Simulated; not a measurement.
# Which metal contacts 2H-MoSSe? The Schottky-Mott estimate

If a metal and one layer of 2H-MoSSe lined up by their vacuum levels alone, the barrier for electrons would be the work function less the affinity, and that for holes the ionisation energy less the work function. What does that give for common contact metals?

**Method.** Plane waves with PAW datasets (the program's set soft_2), PBE. Layers: cell and atoms relaxed with a dispersion term, band edges read against the vacuum level. Here the gap is 1.67 eV, the ionisation energy 5.23 eV and the affinity 3.56 eV, on the Se face, which meets the metal (the other face differs by +0.77 eV). Metals: relaxed slabs of 7 layers at the tabulated experimental lattice constant, Fermi-Dirac smearing of 0.1 eV, Ni with spin. Labels allow 0.1 eV either way.

What came out:

```
   metal  work function (eV)  barrier for electrons (eV)  barrier for holes (eV)             by the rule
Sc(0001)                3.59                        0.03                    1.64  at the conduction edge
 Al(111)                4.03                        0.47                    1.20       favours electrons
Hf(0001)                4.33                        0.77                    0.90                 mid-gap
Ti(0001)                4.37                        0.81                    0.86                 mid-gap
 Ag(111)                4.49                        0.93                    0.74                 mid-gap
 Mo(110)                4.56                        1.00                    0.67           favours holes
 Cu(111)                4.82                        1.26                    0.41           favours holes
  W(110)                4.84                        1.28                    0.39           favours holes
Ru(0001)                5.01                        1.45                    0.22           favours holes
 Ni(111)                5.06                        1.50                    0.17           favours holes
 Pd(111)                5.24                        1.68                   −0.01     at the valence edge
 Au(111)                5.27                        1.71                   −0.04     at the valence edge
 Pt(111)                5.71                        2.15                   −0.48    no barrier for holes
```

**Reading.** By the rule the Fermi level lies over the conduction edge for 0, inside the gap for 10 and under the valence edge for 3 of the 13 metals. The middle of the gap lies 4.40 eV under the vacuum level: metals with a smaller work function favour electrons, those with a larger one holes. Worked for Cu(111): 4.82 − 3.56 = 1.26 eV and 5.23 − 4.82 = 0.41 eV, which add up to the gap, 1.67 eV.

What the numbers leave out: This is the limit without any interaction. A real contact lowers the metal's work function by compressing its electron tail, moves charge and can pin the Fermi level, so barriers at bonded contacts depend far less on the metal; van der Waals contacts come nearer to the rule. The layer is built from a prototype, and its stability was not tested. PBE gaps usually lie under quasiparticle gaps, which makes the two barriers together too small, and a missing barrier can be an artefact of that. Spin-orbit coupling is left out; in such layers it splits the valence bands and can move the edges by a tenth of an eV or more. The table is a selection: not every member that was run is listed.

Wall times in the study that this comes from, which may hold more runs than are used here, on shared hosts:

| run | level | formula | atoms | k-mesh | cutoff | hardware | runs | wall time |
| --- | --- | --- | --- | --- | --- | --- | --- | --- |
| cell relaxation | PBE-D3(BJ) | MoSeS | 3 | 12×12×1 | 420 eV | 2 threads of Intel Xeon 6975P-C (Granite Rapids) | 1 | 27 s |
| SCF, bands and DOS | PBE-D3(BJ) | MoSeS | 3 | 18×18×1 | 420 eV | 2 threads of Intel Xeon 6975P-C (Granite Rapids) | 2 | 17 s each |
| SCF and bands | PBE-D3(BJ) | MoSeS | 3 | 18×18×1 | 420 eV | 2 threads of Intel Xeon 6975P-C (Granite Rapids) | 3 | 8.1 to 8.8 s each |
| SCF and bands | PBE, spin-orbit | MoSeS | 3 | 12×12×1 | 420 eV | 2 threads of Intel Xeon 6975P-C (Granite Rapids) | 2 | 27 s each |
| SCF | PBE | Sc | 7 | 14×14×1 | 420 eV to 1350 eV | 2 threads of Intel Xeon 6975P-C (Granite Rapids) | 3 | 40 s to 3.2 min each |
| SCF | LDA | Sc | 7 | 14×14×1 | 420 eV to 1061.2 eV | 2 threads of Intel Xeon 6975P-C (Granite Rapids) | 2 | 42 s to 3.1 min each |
| SCF | PBEsol | Sc | 7 | 14×14×1 | 420 eV | 2 threads of Intel Xeon 6975P-C (Granite Rapids) | 1 | 42 s |
| SCF | RPBE | Sc | 7 | 14×14×1 | 420 eV | 2 threads of Intel Xeon 6975P-C (Granite Rapids) | 1 | 43 s |
| SCF | r2SCAN | Sc | 7 | 14×14×1 | 500 eV | 2 threads of Intel Xeon 6975P-C (Granite Rapids) | 1 | 67 s |
| relaxation of atoms | PBE | Sc | 7 | 14×14×1 | 420 eV | 2 threads of Intel Xeon 6975P-C (Granite Rapids) | 1 | 50 s |
| SCF | PBE | Al | 7 | 16×16×1 | 420 eV to 570 eV | 2 threads of Arm Neoverse V2 | 3 | 8.6 to 12 s each |
| SCF | LDA | Al | 7 | 16×16×1 | 420 eV to 598.7 eV | 2 threads of Arm Neoverse V2 | 2 | 8.1 to 12 s each |
| SCF | PBEsol | Al | 7 | 16×16×1 | 420 eV | 2 threads of Arm Neoverse V2 | 1 | 7.6 s |
| SCF | RPBE | Al | 7 | 16×16×1 | 420 eV | 2 threads of Arm Neoverse V2 | 1 | 7.6 s |
| SCF | r2SCAN | Al | 7 | 16×16×1 | 500 eV | 2 threads of Arm Neoverse V2 | 1 | 16 s |
| relaxation of atoms | PBE | Al | 7 | 16×16×1 | 420 eV | 2 threads of Arm Neoverse V2 | 1 | 13 s |
| SCF | PBE | Hf | 7 | 15×15×1 | 420 eV to 1230 eV | 4 threads of Intel Xeon 6975P-C (Granite Rapids) | 3 | 51 s to 2.9 min each |
| SCF | LDA | Hf | 7 | 15×15×1 | 420 eV to 789.1 eV | 4 threads of Intel Xeon 6975P-C (Granite Rapids) | 2 | 45 to 48 s each |
| SCF | PBEsol | Hf | 7 | 15×15×1 | 420 eV | 4 threads of Intel Xeon 6975P-C (Granite Rapids) | 1 | 49 s |
| SCF | RPBE | Hf | 7 | 15×15×1 | 420 eV | 4 threads of Intel Xeon 6975P-C (Granite Rapids) | 1 | 49 s |
| SCF | r2SCAN | Hf | 7 | 15×15×1 | 500 eV | 4 threads of Intel Xeon 6975P-C (Granite Rapids) | 1 | 85 s |
| relaxation of atoms | PBE | Hf | 7 | 15×15×1 | 420 eV | 4 threads of Intel Xeon 6975P-C (Granite Rapids) | 1 | 2.8 min |
| SCF | PBE, spin-orbit | Hf | 7 | 15×15×1 | 420 eV | 4 threads of Intel Xeon 6975P-C (Granite Rapids) | 1 | 5.3 min |
| SCF | PBE | Ti | 7 | 16×16×1 | 420 eV to 1230 eV | 2 threads of Arm Neoverse N1 | 3 | 63 s to 7.6 min each |
| SCF | LDA | Ti | 7 | 16×16×1 | 420 eV to 1142.9 eV | 2 threads of Arm Neoverse N1 | 2 | 63 s to 6.5 min each |
| SCF | PBEsol | Ti | 7 | 16×16×1 | 420 eV | 2 threads of Arm Neoverse N1 | 1 | 62 s |
| SCF | RPBE | Ti | 7 | 16×16×1 | 420 eV | 2 threads of Arm Neoverse N1 | 1 | 60 s |
| SCF | r2SCAN | Ti | 7 | 16×16×1 | 500 eV | 2 threads of Arm Neoverse N1 | 1 | 2.1 min |
| relaxation of atoms | PBE | Ti | 7 | 16×16×1 | 420 eV | 2 threads of Arm Neoverse N1 | 1 | 3.1 min |
| SCF | PBE | various | 7 | 16×16×1 to 18×18×1 | 420 eV to 1800 eV | 4 threads of Arm Neoverse N1 | 24 | 37 s to 23 min each |
| SCF | LDA | various | 7 | 16×16×1 to 18×18×1 | 420 eV to 1251.7 eV | 4 threads of Arm Neoverse N1 | 16 | 36 s to 5.9 min each |
| SCF | PBEsol | various | 7 | 16×16×1 to 18×18×1 | 420 eV | 4 threads of Arm Neoverse N1 | 8 | 37 s to 1.7 min each |
| SCF | RPBE | various | 7 | 16×16×1 to 18×18×1 | 420 eV | 4 threads of Arm Neoverse N1 | 8 | 36 s to 1.7 min each |
| SCF | r2SCAN | various | 7 | 16×16×1 to 18×18×1 | 500 eV | 4 threads of Arm Neoverse N1 | 8 | 73 s to 3.1 min each |
| relaxation of atoms | PBE | various | 7 | 16×16×1 to 18×18×1 | 420 eV | 4 threads of Arm Neoverse N1 | 8 | 82 s to 4.4 min each |
| SCF | PBE, spin-orbit | various | 7 | 16×16×1 to 17×17×1 | 420 eV | 4 threads of Arm Neoverse N1 | 7 | 4.8 to 13 min each |
| SCF | PBE, spin-polarised | Ni | 7 | 19×19×1 | 420 eV to 1400 eV | 4 threads of Arm Neoverse N1 | 2 | 2.9 to 15 min each |
| SCF | LDA, spin-polarised | Ni | 7 | 19×19×1 | 420 eV to 1333.4 eV | 4 threads of Arm Neoverse N1 | 2 | 3.7 to 14 min each |
| SCF | PBEsol, spin-polarised | Ni | 7 | 19×19×1 | 420 eV | 4 threads of Arm Neoverse N1 | 1 | 2.9 min |
| SCF | RPBE, spin-polarised | Ni | 7 | 19×19×1 | 420 eV | 4 threads of Arm Neoverse N1 | 1 | 2.8 min |
| SCF | r2SCAN, spin-polarised | Ni | 7 | 19×19×1 | 500 eV | 4 threads of Arm Neoverse N1 | 1 | 34 min |
| relaxation of atoms | PBE, spin-polarised | Ni | 7 | 19×19×1 | 420 eV | 4 threads of Arm Neoverse N1 | 1 | 4.9 min |

[Logs are printed without paths, hosts, clocks, repeated set-up lines and the standing remarks that a program may print on its own settings, such as how far it seeks lower states.]
